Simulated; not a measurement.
**W(110) film, 5 layers, step: surface scattering**

Wanted: the relaxed structure and the transmission of W(110) film, 5 layers, step.

Calculated with an electronic-structure code; plane-wave DFT, PBE, PAW files; relaxation of the atoms about the surface defect; PAW set soft_1, in the first sound run; inputs show where later runs differ.

## Step 1: The structure

The cell holds 83 atoms: 83 W. Its edges and angles: a = 22.189 Å, b = 3.165 Å, c = 35.806 Å, α = 90.0°, β = 90.0°, γ = 90.0°. It derives from W. Vacuum lies along a. The structure's axis is c.

## Step 2: Relaxing about the defect

The neighbours of the defect are let go while the lead's layers stay on their sites, since a lead must repeat to 0.01 Å.

input.yaml reads:

```yaml
crystal:
  lattice:
    - [22.1892577055, 0.0, 0.0]
    - [0.0, 3.1648, 0.0]
    - [0.0, 0.0, 35.8056246576]
  atoms:
    - { symbol: W, position: [0.2028008354, 0.0, 0.0] }
    - { symbol: W, position: [0.2028008354, 0.5, 0.0625] }
    - { symbol: W, position: [0.3036537603, 0.5, 0.0] }
    - { symbol: W, position: [0.3036537603, 0.0, 0.0625] }
    - { symbol: W, position: [0.4045066852, 0.0, 0.0] }
    - { symbol: W, position: [0.4045066852, 0.5, 0.0625] }
    - { symbol: W, position: [0.5053596101, 0.5, 0.0] }
    - { symbol: W, position: [0.5053596101, 0.0, 0.0625] }
    - { symbol: W, position: [0.606212535, 0.0, 0.0] }
    - { symbol: W, position: [0.606212535, 0.5, 0.0625] }
    - { symbol: W, position: [0.2028008354, 0.0, 0.125] }
    - { symbol: W, position: [0.2028008354, 0.5, 0.1875] }
    - { symbol: W, position: [0.3036537603, 0.5, 0.125] }
    - { symbol: W, position: [0.3036537603, 0.0, 0.1875] }
    - { symbol: W, position: [0.4045066852, 0.0, 0.125] }
    - { symbol: W, position: [0.4045066852, 0.5, 0.1875] }
    - { symbol: W, position: [0.5053596101, 0.5, 0.125] }
    - { symbol: W, position: [0.5053596101, 0.0, 0.1875] }
    - { symbol: W, position: [0.606212535, 0.0, 0.125] }
    - { symbol: W, position: [0.606212535, 0.5, 0.1875] }
    - { symbol: W, position: [0.2028008354, 0.0, 0.25] }
    - { symbol: W, position: [0.2028008354, 0.5, 0.3125] }
    - { symbol: W, position: [0.3036537603, 0.5, 0.25] }
    - { symbol: W, position: [0.3036537603, 0.0, 0.3125] }
    - { symbol: W, position: [0.4045066852, 0.0, 0.25] }
    - { symbol: W, position: [0.4045066852, 0.5, 0.3125] }
    - { symbol: W, position: [0.5053596101, 0.5, 0.25] }
    - { symbol: W, position: [0.5053596101, 0.0, 0.3125] }
    - { symbol: W, position: [0.606212535, 0.0, 0.25] }
    - { symbol: W, position: [0.606212535, 0.5, 0.3125] }
    - { symbol: W, position: [0.2028008354, 0.0, 0.375] }
    - { symbol: W, position: [0.2028008354, 0.5, 0.4375] }
    - { symbol: W, position: [0.3036537603, 0.5, 0.375] }
    - { symbol: W, position: [0.3036537603, 0.0, 0.4375] }
    - { symbol: W, position: [0.4045066852, 0.0, 0.375] }
    - { symbol: W, position: [0.4045066852, 0.5, 0.4375] }
    - { symbol: W, position: [0.5053596101, 0.5, 0.375] }
    - { symbol: W, position: [0.5053596101, 0.0, 0.4375] }
    - { symbol: W, position: [0.606212535, 0.0, 0.375] }
    - { symbol: W, position: [0.606212535, 0.5, 0.4375] }
    - { symbol: W, position: [0.2028008354, 0.0, 0.5] }
    - { symbol: W, position: [0.2028008354, 0.5, 0.5625] }
    - { symbol: W, position: [0.3036537603, 0.5, 0.5] }
    - { symbol: W, position: [0.3036537603, 0.0, 0.5625] }
    - { symbol: W, position: [0.4045066852, 0.0, 0.5] }
    - { symbol: W, position: [0.4045066852, 0.5, 0.5625] }
    - { symbol: W, position: [0.5053596101, 0.5, 0.5] }
    - { symbol: W, position: [0.5053596101, 0.0, 0.5625] }
    - { symbol: W, position: [0.606212535, 0.0, 0.5] }
    - { symbol: W, position: [0.606212535, 0.5, 0.5625] }
    - { symbol: W, position: [0.2028008354, 0.0, 0.625] }
    - { symbol: W, position: [0.2028008354, 0.5, 0.6875] }
    - { symbol: W, position: [0.3036537603, 0.5, 0.625] }
    - { symbol: W, position: [0.3036537603, 0.0, 0.6875] }
    - { symbol: W, position: [0.4045066852, 0.0, 0.625] }
    - { symbol: W, position: [0.4045066852, 0.5, 0.6875] }
    - { symbol: W, position: [0.5053596101, 0.5, 0.625] }
    - { symbol: W, position: [0.5053596101, 0.0, 0.6875] }
    - { symbol: W, position: [0.606212535, 0.0, 0.625] }
    - { symbol: W, position: [0.606212535, 0.5, 0.6875] }
    - { symbol: W, position: [0.2028008354, 0.0, 0.75] }
    - { symbol: W, position: [0.2028008354, 0.5, 0.8125] }
    - { symbol: W, position: [0.3036537603, 0.5, 0.75] }
    - { symbol: W, position: [0.3036537603, 0.0, 0.8125] }
    - { symbol: W, position: [0.4045066852, 0.0, 0.75] }
    - { symbol: W, position: [0.4045066852, 0.5, 0.8125] }
    - { symbol: W, position: [0.5053596101, 0.5, 0.75] }
    - { symbol: W, position: [0.5053596101, 0.0, 0.8125] }
    - { symbol: W, position: [0.606212535, 0.0, 0.75] }
    - { symbol: W, position: [0.606212535, 0.5, 0.8125] }
    - { symbol: W, position: [0.2028008354, 0.0, 0.875] }
    - { symbol: W, position: [0.2028008354, 0.5, 0.9375] }
    - { symbol: W, position: [0.3036537603, 0.5, 0.875] }
    - { symbol: W, position: [0.3036537603, 0.0, 0.9375] }
    - { symbol: W, position: [0.4045066852, 0.0, 0.875] }
    - { symbol: W, position: [0.4045066852, 0.5, 0.9375] }
    - { symbol: W, position: [0.5053596101, 0.5, 0.875] }
    - { symbol: W, position: [0.5053596101, 0.0, 0.9375] }
    - { symbol: W, position: [0.606212535, 0.0, 0.875] }
    - { symbol: W, position: [0.606212535, 0.5, 0.9375] }
    - { symbol: W, position: [0.70706546, 0.0, 0.4375] }
    - { symbol: W, position: [0.70706546, 0.5, 0.5] }
    - { symbol: W, position: [0.70706546, 0.0, 0.5625] }
kpoints:
  mp_grid: { grid: [1, 7, 1] }
hamiltonian:
  xc: pbe
  pseudopotentials: { kind: paw, paw: { folder: soft_1 } }
scf:
  occupations: { method: fermi_dirac, width: 0.1 }
relax:
  f_tol: 0.03
  max_steps: 40
  constraints:
    - { sites: [0, 1, 2, 3, 4, 5, 6, 7, 8, 9, 10, 11, 12, 13, 14, 15, 16, 17, 18, 19, 20, 21, 22, 23, 24, 25, 26, 27, 28, 29, 30, 31, 32, 33, 34, 35, 40, 41, 42, 43, 44, 45, 50, 51, 52, 53, 54, 55, 57, 59, 60, 61, 62, 63, 64, 65, 66, 67, 68, 69, 70, 71, 72, 73, 74, 75, 76, 77, 78, 79] }
```

Run with:

```sh
$ dft run input.yaml --threads 8 --pin off --max-ram 15360MiB --backend cpu --events-out ev --progress --plain --runs-dir out
```

Numbers of over 12 decimals in the logs are rounded to 6 here.

Log:

```text
Engine: dft, aarch64-unknown-linux-gnu
Pseudopotentials: kind: paw
Pseudopotential: W, paw, valence charge 14, recommended cutoff 420 eV (normal), soft_1/W.paw
Functional definition: PBE
  parameter kappa = 0.804
  parameter beta = 0.066725
  exchange = pbe_x(kappa = kappa, mu = beta*pi^2/3)
  correlation = pbe_c(beta = beta)
Crystal: 83 atoms, lattice volume = 2514.434 Å³
Basis set: ecut = 420 eV, 49299 PW (Γ), exchange–correlation on 300×48×480 points (8 copies of the dense FFT grid, shifted against one another)
Bands: 698, of which v1, the nominal top of the filled ones, is band 581 counted from 1 (580 counted from 0)
Symmetry: 4 space group operations
Space group: Pmm2 (ITA 25), of the structure as read, at distance tolerance 1.4e-4 Å
k-points: 4 of 7
Non-local potential: W, projectors of the file, l = 0: 3, l = 1: 2, l = 2: 2, l = 3: 1
PAW form: soft (Blöchl's): semilocal exchange-correlation on the pseudo side does not see the compensation charge
PAW one-centre angular grid: W, 590 points (default); XC on 64 Gauss nodes
Initial density: superposition of atomic densities (neutral atoms: chi_scale 0, normalization atom)
Initial wavefunctions: pseudopotential atomic-orbital guess
Functional: x = pbe(κ = 0.804, μ = 0.219515), c = pbe(β = 0.066725)
SCF iter   1: F=—  HF=-862016.809105 eV  |F-HF|=—  |Δ(HF+E_count)|=         —  Δρ=5.02e-2  dr2=3.58e2  ethr=3.10e-3  ⟨swp⟩=12.5  Hψ=14152  notcnv=0
preconditioner: auto → LDOS  [metal: Δε(μ)=0.006 eV  Ē_g=5.021 eV  σ=0.100 eV  W_gap=0.02  n_scr=588 (ndim 8)  ℏωp=16.5 eV  f_vac=0.397  D(μ)=74.39/eV (n_scr^D=516)  β→1.0]
SCF iter   2: F=—  HF=-861992.212022 eV  |F-HF|=—  |Δ(HF+E_count)|=    2.46e1  Δρ=2.96e-2  dr2=1.00e2  ethr=3.10e-3  ⟨swp⟩=5.2  Hψ=9422  notcnv=0
SCF iter   3: F=—  HF=-861984.125254 eV  |F-HF|=—  |Δ(HF+E_count)|=    8.09e0  Δρ=6.85e-3  dr2=3.95e0  ethr=3.10e-3  ⟨swp⟩=3.8  Hψ=6075  notcnv=0
SCF iter   4: F=—  HF=-861983.409062 eV  |F-HF|=—  |Δ(HF+E_count)|=   7.16e-1  Δρ=2.42e-3  dr2=2.43e-1  ethr=3.40e-4  ⟨swp⟩=5.0  Hψ=7107  notcnv=0  defer=1
SCF iter   5: F=—  HF=-861983.393222 eV  |F-HF|=—  |Δ(HF+E_count)|=   1.58e-2  Δρ=8.87e-4  dr2=5.45e-2  ethr=2.09e-5  ⟨swp⟩=2.8  Hψ=4737  notcnv=0
SCF iter   6: F=—  HF=-861983.393546 eV  |F-HF|=—  |Δ(HF+E_count)|=   3.24e-4  Δρ=3.03e-4  dr2=8.99e-3  ethr=4.69e-6  ⟨swp⟩=3.0  Hψ=4364  notcnv=0
SCF iter   7: F=—  HF=-861983.394027 eV  |F-HF|=—  |Δ(HF+E_count)|=   4.81e-4  Δρ=1.34e-4  dr2=1.71e-3  ethr=7.74e-7  ⟨swp⟩=3.0  Hψ=5075  notcnv=0
SCF iter   8: F=—  HF=-861983.394005 eV  |F-HF|=—  |Δ(HF+E_count)|=   2.22e-5  Δρ=5.27e-5  dr2=1.86e-4  ethr=1.47e-7  ⟨swp⟩=2.5  Hψ=4491  notcnv=0
SCF iter   9: F=-861983.394030 eV  HF=-861983.394035 eV  |F-HF|=4.92e-6  |Δ(HF+E_count)|=   3.01e-5  Δρ=1.91e-5  dr2=1.93e-5  ethr=1.94e-9  ⟨swp⟩=3.0  Hψ=10596  notcnv=0
SCF 1 converged in 9 iterations: F = -861983.394030 eV  dr2 = 1.93e-5
  greatest PAW one-centre occupation: 0.999 electrons in one spin orbital (limit 2), on the W atom at site 49 (counted from 0), in its partial waves of l = 0
relax step   1: F+E_penalty+E_count = -861983.39403036 eV  Δ(F+E_penalty+E_count) = +0.000e0 eV  max|allowed force component| = 1.539e0 eV/Å  Δτ_max = 0.0000 Å  (9 SCF iters, dr2 threshold 2.25e-5 eV, accepted)
Initial density: handed on by an earlier stage of this run
Initial wavefunctions: those handed on with the density
iter 1 solved again at ethr=1.51e-4 eV; its pass at ethr=3.10e-3 eV (dr2=1.75e0 eV) is discarded
SCF iter   1: F=—  HF=-861983.937698 eV  |F-HF|=—  |Δ(HF+E_count)|=         —  Δρ=5.20e-3  dr2=2.52e0  ethr=1.51e-4  ⟨swp⟩=2.5  Hψ=10736  notcnv=0
eigensolver tolerance schedule calibrated: the retry pair's looser diagonalisation under-reported the residual by θ = 0.30 (0.23/decade); ethr = c·dr2/N_el runs at the constant in force after the calibration composes with the one it found (an armed cap, an earlier calibration), c = 1.9e-2
preconditioner: auto → LDOS  [metal: Δε(μ)=0.011 eV  Ē_g=4.665 eV  σ=0.100 eV  W_gap=0.03  n_scr=588 (ndim 8)  ℏωp=16.5 eV  f_vac=0.405  D(μ)=61.80/eV (n_scr^D=348)  β→1.0]
SCF iter   2: F=—  HF=-861983.923520 eV  |F-HF|=—  |Δ(HF+E_count)|=   1.42e-2  Δρ=3.36e-3  dr2=1.29e0  ethr=4.02e-5  ⟨swp⟩=4.5  Hψ=6930  notcnv=0
SCF iter   3: F=—  HF=-861983.766311 eV  |F-HF|=—  |Δ(HF+E_count)|=   1.57e-1  Δρ=8.34e-4  dr2=5.83e-2  ethr=2.06e-5  ⟨swp⟩=3.2  Hψ=6623  notcnv=0
SCF iter   4: F=—  HF=-861983.758662 eV  |F-HF|=—  |Δ(HF+E_count)|=   7.65e-3  Δρ=1.93e-4  dr2=3.28e-3  ethr=9.29e-7  ⟨swp⟩=3.2  Hψ=6360  notcnv=0
SCF iter   5: F=—  HF=-861983.759134 eV  |F-HF|=—  |Δ(HF+E_count)|=   4.71e-4  Δρ=6.58e-5  dr2=3.98e-4  ethr=5.23e-8  ⟨swp⟩=3.2  Hψ=5975  notcnv=0
SCF iter   6: F=-861983.759200 eV  HF=-861983.759227 eV  |F-HF|=2.72e-5  |Δ(HF+E_count)|=   9.32e-5  Δρ=2.94e-5  dr2=5.61e-5  ethr=1.59e-9  ⟨swp⟩=2.2  Hψ=11001  notcnv=0
SCF 2 converged in 6 iterations: F = -861983.759200 eV  dr2 = 5.61e-5
relax step   2: F+E_penalty+E_count = -861983.75919967 eV  Δ(F+E_penalty+E_count) = -3.652e-1 eV  max|allowed force component| = 1.314e0 eV/Å  Δτ_max = 0.1984 Å  (6 SCF iters, dr2 threshold 1.00e-4 eV, accepted)
SCF iter   1: F=—  HF=-861983.893259 eV  |F-HF|=—  |Δ(HF+E_count)|=         —  Δρ=2.23e-3  dr2=8.48e-1  ethr=3.24e-4  ⟨swp⟩=3.5  Hψ=5059  notcnv=0
preconditioner: auto → LDOS  [metal: Δε(μ)=0.029 eV  Ē_g=4.661 eV  σ=0.100 eV  W_gap=0.07  n_scr=588 (ndim 8)  ℏωp=16.5 eV  f_vac=0.405  D(μ)=62.03/eV (n_scr^D=352)  β→1.0]
SCF iter   2: F=—  HF=-861983.881250 eV  |F-HF|=—  |Δ(HF+E_count)|=   1.20e-2  Δρ=1.43e-3  dr2=2.91e-1  ethr=7.30e-5  ⟨swp⟩=2.5  Hψ=4646  notcnv=0
SCF iter   3: F=—  HF=-861983.857736 eV  |F-HF|=—  |Δ(HF+E_count)|=   2.35e-2  Δρ=4.64e-4  dr2=2.22e-2  ethr=2.50e-5  ⟨swp⟩=3.0  Hψ=5031  notcnv=0
SCF iter   4: F=—  HF=-861983.855371 eV  |F-HF|=—  |Δ(HF+E_count)|=   2.37e-3  Δρ=8.75e-5  dr2=3.60e-4  ethr=1.91e-6  ⟨swp⟩=2.5  Hψ=4716  notcnv=0
SCF iter   5: F=-861983.855345 eV  HF=-861983.855364 eV  |F-HF|=1.87e-5  |Δ(HF+E_count)|=   6.75e-6  Δρ=2.48e-5  dr2=3.58e-5  ethr=8.61e-9  ⟨swp⟩=3.0  Hψ=10726  notcnv=0
SCF 3 converged in 5 iterations: F = -861983.855345 eV  dr2 = 3.58e-5
relax step   3: F+E_penalty+E_count = -861983.85534520 eV  Δ(F+E_penalty+E_count) = -9.615e-2 eV  max|allowed force component| = 1.347e-1 eV/Å  Δτ_max = 0.0784 Å  (5 SCF iters, dr2 threshold 1.00e-4 eV, accepted)
[...]
relax step   4: F+E_penalty+E_count = -861983.86216483 eV  Δ(F+E_penalty+E_count) = -6.820e-3 eV  max|allowed force component| = 3.311e-2 eV/Å  Δτ_max = 0.0243 Å  (6 SCF iters, dr2 threshold 1.13e-6 eV, accepted)
[...]
SCF iter   5: F=—  HF=-861983.862421 eV  |F-HF|=—  |Δ(HF+E_count)|=   3.13e-8  Δρ=1.66e-6  dr2=1.52e-7  ethr=1.69e-10  ⟨swp⟩=2.8  Hψ=4501  notcnv=0
SCF iter   6: F=-861983.862421 eV  HF=-861983.862421 eV  |F-HF|=1.16e-10  |Δ(HF+E_count)|=   2.24e-8  Δρ=6.58e-7  dr2=2.32e-8  ethr=8.61e-12  ⟨swp⟩=5.2  Hψ=8768  notcnv=0
SCF 5 converged in 6 iterations: F = -861983.862421 eV  dr2 = 2.32e-8
relax step   5: F+E_penalty+E_count = -861983.86242096 eV  Δ(F+E_penalty+E_count) = -2.561e-4 eV  max|allowed force component| = 7.620e-3 eV/Å  Δτ_max = 0.0030 Å  (6 SCF iters, accepted)
SCF converged after 6 iterations
Free energy (F): -861983.862421 eV
Harris-Foulkes:  -861983.862421 eV  (|F-HF|=1.16e-10)
Internal energy: -861981.812287 eV  (E = F + TS)
E sigma→0 (E₀):  -861982.837354 eV
Entropy (-TS):   -2.050134 eV (-24.700 meV/atom)
Fermi energy:    9.565023 eV
--- Per-component energies (eV) ---
  E_band       = -21807.764909
  E_kinetic    = 34892.111253
  E_local      = -964922.096435  (includes V_loc(G=0)·N_el)
  E_nonlocal   = -2090.096919
  E_hartree    = 471449.432434
  E_xc         = -22146.765553
  E_vxc        = -19104.314573  (∫ρ·V_xc dr)
  E_paw        = -711957.256729  (= ΣΔE_a)
  E_vpaw       = -13482.217885  (= ΣTr[D̂ρ^β])
  E_aug_tail   = 0.012279  (compensation charges beyond the density's cutoff)
  E_ewald      = 332792.847384
  E_smearing   = -2.050134  (= −TS)
  E_closure    = -0.000000  (closes the sum)
  Σ components = -861983.862421   (vs F -861983.862421, Δ=0.00e0)
--- Forces (eV/Å), atoms counted from 1 ---
  atom   1  W      0.35668708     0.00000000     0.00000000
  atom   2  W      0.37499820    -0.00000000    -0.00722738
  atom   3  W     -0.60295385    -0.00000000    -0.00000000
  atom   4  W     -0.60854531     0.00000000     0.00437186
  atom   5  W      0.00688548     0.00000000     0.00000000
  atom   6  W     -0.00621755    -0.00000000    -0.00270088
  atom   7  W      0.59851693    -0.00000000    -0.00000000
  atom   8  W      0.61780758     0.00000000     0.00145451
  atom   9  W     -0.36470930     0.00000000     0.00000000
  atom  10  W     -0.37095307    -0.00000000    -0.00842921
  atom  11  W      0.36515075     0.00000000     0.00094583
  atom  12  W      0.38119189    -0.00000000    -0.00341607
  atom  13  W     -0.60523797     0.00000000     0.00001248
  atom  14  W     -0.61891928     0.00000000     0.00727732
  atom  15  W      0.00658705     0.00000000     0.00208560
  atom  16  W      0.00166095     0.00000000     0.00116817
  atom  17  W      0.60166030     0.00000000     0.00195604
  atom  18  W      0.60713946     0.00000000     0.01790763
  atom  19  W     -0.37695789    -0.00000000    -0.00180942
  atom  20  W     -0.37865281     0.00000000     0.00678063
  atom  21  W      0.35736302    -0.00000000    -0.00179436
  atom  22  W      0.37937715     0.00000000     0.00327901
  atom  23  W     -0.59515457     0.00000000     0.00597817
  atom  24  W     -0.60805763    -0.00000000    -0.01821293
  atom  25  W     -0.01758465    -0.00000000    -0.02268970
  atom  26  W      0.05590548     0.00000000     0.06747339
  atom  27  W      0.59423462     0.00000000     0.02572197
  atom  28  W      0.62326069    -0.00000000    -0.00501887
  atom  29  W     -0.36229515    -0.00000000    -0.01394459
  atom  30  W     -0.32094613    -0.00000000    -0.20281025
  atom  31  W      0.37144497    -0.00000000    -0.01598125
  atom  32  W      0.39200577     0.00000000     0.00726337
  atom  33  W     -0.61170307    -0.00000000    -0.00327859
  atom  34  W     -0.63190978    -0.00000000    -0.01216455
  atom  35  W      0.27937762    -0.00000000    -0.03272154
  atom  36  W      0.15471144    -0.00000000    -0.13262584
  atom  37  W     -0.00027495     0.00000000     0.00077518
  atom  38  W      0.00178076    -0.00000000    -0.00524560
  atom  39  W     -0.00138416    -0.00000000    -0.00124578
  atom  40  W      0.00542962     0.00000000     0.00411726
[...]
atom  72  W      0.37499820     0.00000000     0.00722738
  atom  73  W     -0.60523797    -0.00000000    -0.00001248
  atom  74  W     -0.60854531    -0.00000000    -0.00437186
  atom  75  W      0.00658705    -0.00000000    -0.00208560
  atom  76  W     -0.00621755     0.00000000     0.00270088
  atom  77  W      0.60166030    -0.00000000    -0.00195604
  atom  78  W      0.61780758    -0.00000000    -0.00145451
  atom  79  W     -0.37695789     0.00000000     0.00180942
  atom  80  W     -0.37095307     0.00000000     0.00842921
  atom  81  W     -0.00147564    -0.00000000    -0.00251085
  atom  82  W      0.00762035     0.00000000     0.00000000
  atom  83  W     -0.00147564     0.00000000     0.00251085
  max |Σ_I F_I| component: 8.40e-5 eV/Å
--- Relaxed structure (5 steps of the walk, 5 accepted, 0 SCFs on fresh bases) ---
  F+E_penalty+E_count = -861983.86242096 eV   max|allowed force component| = 7.620e-3 eV/Å
  atoms:
    - { symbol: W, position: [0.202801, 0.0, 0.0] }
    - { symbol: W, position: [0.202801, 0.500000, 0.062500] }
    - { symbol: W, position: [0.303654, 0.500000, 0.0] }
    - { symbol: W, position: [0.303654, 0.0, 0.062500] }
    - { symbol: W, position: [0.404507, 0.0, 0.0] }
    - { symbol: W, position: [0.404507, 0.500000, 0.062500] }
    - { symbol: W, position: [0.5053596101, 0.500000, 0.0] }
    - { symbol: W, position: [0.5053596101, 0.0, 0.062500] }
    - { symbol: W, position: [0.606213, 0.0, 0.0] }
    - { symbol: W, position: [0.606213, 0.500000, 0.062500] }
    - { symbol: W, position: [0.202801, 0.0, 0.125000] }
    - { symbol: W, position: [0.202801, 0.500000, 0.1875] }
    - { symbol: W, position: [0.303654, 0.500000, 0.125000] }
    - { symbol: W, position: [0.303654, 0.0, 0.1875] }
    - { symbol: W, position: [0.404507, 0.0, 0.125000] }
    - { symbol: W, position: [0.404507, 0.500000, 0.1875] }
    - { symbol: W, position: [0.5053596101, 0.500000, 0.125000] }
    - { symbol: W, position: [0.5053596101, 0.0, 0.1875] }
    - { symbol: W, position: [0.606213, 0.0, 0.125000] }
    - { symbol: W, position: [0.606213, 0.500000, 0.1875] }
    - { symbol: W, position: [0.202801, 0.0, 0.250000] }
    - { symbol: W, position: [0.202801, 0.500000, 0.312500] }
    - { symbol: W, position: [0.303654, 0.500000, 0.250000] }
    - { symbol: W, position: [0.303654, 0.0, 0.312500] }
    - { symbol: W, position: [0.404507, 0.0, 0.250000] }
    - { symbol: W, position: [0.404507, 0.500000, 0.312500] }
    - { symbol: W, position: [0.5053596101, 0.500000, 0.250000] }
    - { symbol: W, position: [0.5053596101, 0.0, 0.312500] }
    - { symbol: W, position: [0.606213, 0.0, 0.250000] }
    - { symbol: W, position: [0.606213, 0.500000, 0.312500] }
    - { symbol: W, position: [0.202801, 0.0, 0.375] }
    - { symbol: W, position: [0.202801, 0.500000, 0.437500] }
    - { symbol: W, position: [0.303654, 0.500000, 0.375] }
    - { symbol: W, position: [0.303654, 0.0, 0.437500] }
    - { symbol: W, position: [0.404507, 0.0, 0.375] }
    - { symbol: W, position: [0.404507, 0.500000, 0.437500] }
    - { symbol: W, position: [0.507243, 0.500000, 0.374851] }
    - { symbol: W, position: [0.505803, 0, 0.437442] }
    - { symbol: W, position: [0.608307, -5.542419693224343e-19, 0.374118] }
    - { symbol: W, position: [0.607704, 0.500000, 0.436735] }
[...]
- { symbol: W, position: [0.202801, 0.500000, 0.937500] }
    - { symbol: W, position: [0.303654, 0.500000, 0.875000] }
    - { symbol: W, position: [0.303654, 0.0, 0.937500] }
    - { symbol: W, position: [0.404507, 0.0, 0.875000] }
    - { symbol: W, position: [0.404507, 0.500000, 0.937500] }
    - { symbol: W, position: [0.5053596101, 0.500000, 0.875000] }
    - { symbol: W, position: [0.5053596101, 0.0, 0.937500] }
    - { symbol: W, position: [0.606213, 0.0, 0.875000] }
    - { symbol: W, position: [0.606213, 0.500000, 0.937500] }
    - { symbol: W, position: [0.701098, 2.03714310567601e-18, 0.440744] }
    - { symbol: W, position: [0.705479, 0.500000, 0.500000] }
    - { symbol: W, position: [0.701098, -2.0371431056760067e-18, 0.559256] }
```

The job ended after 32 min (8 threads of Arm Neoverse N1, shared host; peak memory 9.2 GiB).

Step by step:

```
step  energy less that of the first step (eV)  largest force component (eV/Å)
   1                                   0.0000                          1.5393
   2                                  -0.3652                          1.3137
   3                                  -0.4613                          0.1347
   4                                  -0.4681                          0.0331
   5                                  -0.4684                          0.0076
```

Forces are held to the 4 operations that the run works with; a distortion that breaks them can't arise in this run.

The atoms that moved most (Å):

```
atom      dx     dy      dz  length
 W83  -0.132  0.000  -0.116   0.176
 W81  -0.132  0.000   0.116   0.176
 W39   0.046  0.000  -0.032   0.056
 W59   0.046  0.000   0.032   0.056
 W40   0.033  0.000  -0.027   0.043
 W50   0.033  0.000   0.027   0.043
 W37   0.042  0.000  -0.005   0.042
 W57   0.042  0.000   0.005   0.042
```

Numbers from this step:

```
free energy             : -861983.8624 eV
energy at zero smearing : -861982.8374 eV
Fermi energy            : 9.565 eV
```

The largest force component on a free atom ends at 0.0076 eV/Å, under the tolerance of 0.03, after 5 steps.

(Part 1 of 2 ends here.)

[Logs are printed without paths, hosts, clocks, repeated set-up lines and the standing remarks that a program may print on its own settings, such as how far it seeks lower states.]

[Hosts, paths, dates, database ids (printed as entryN), source tags and the programs' standing remarks are cut or masked in the printed files.]
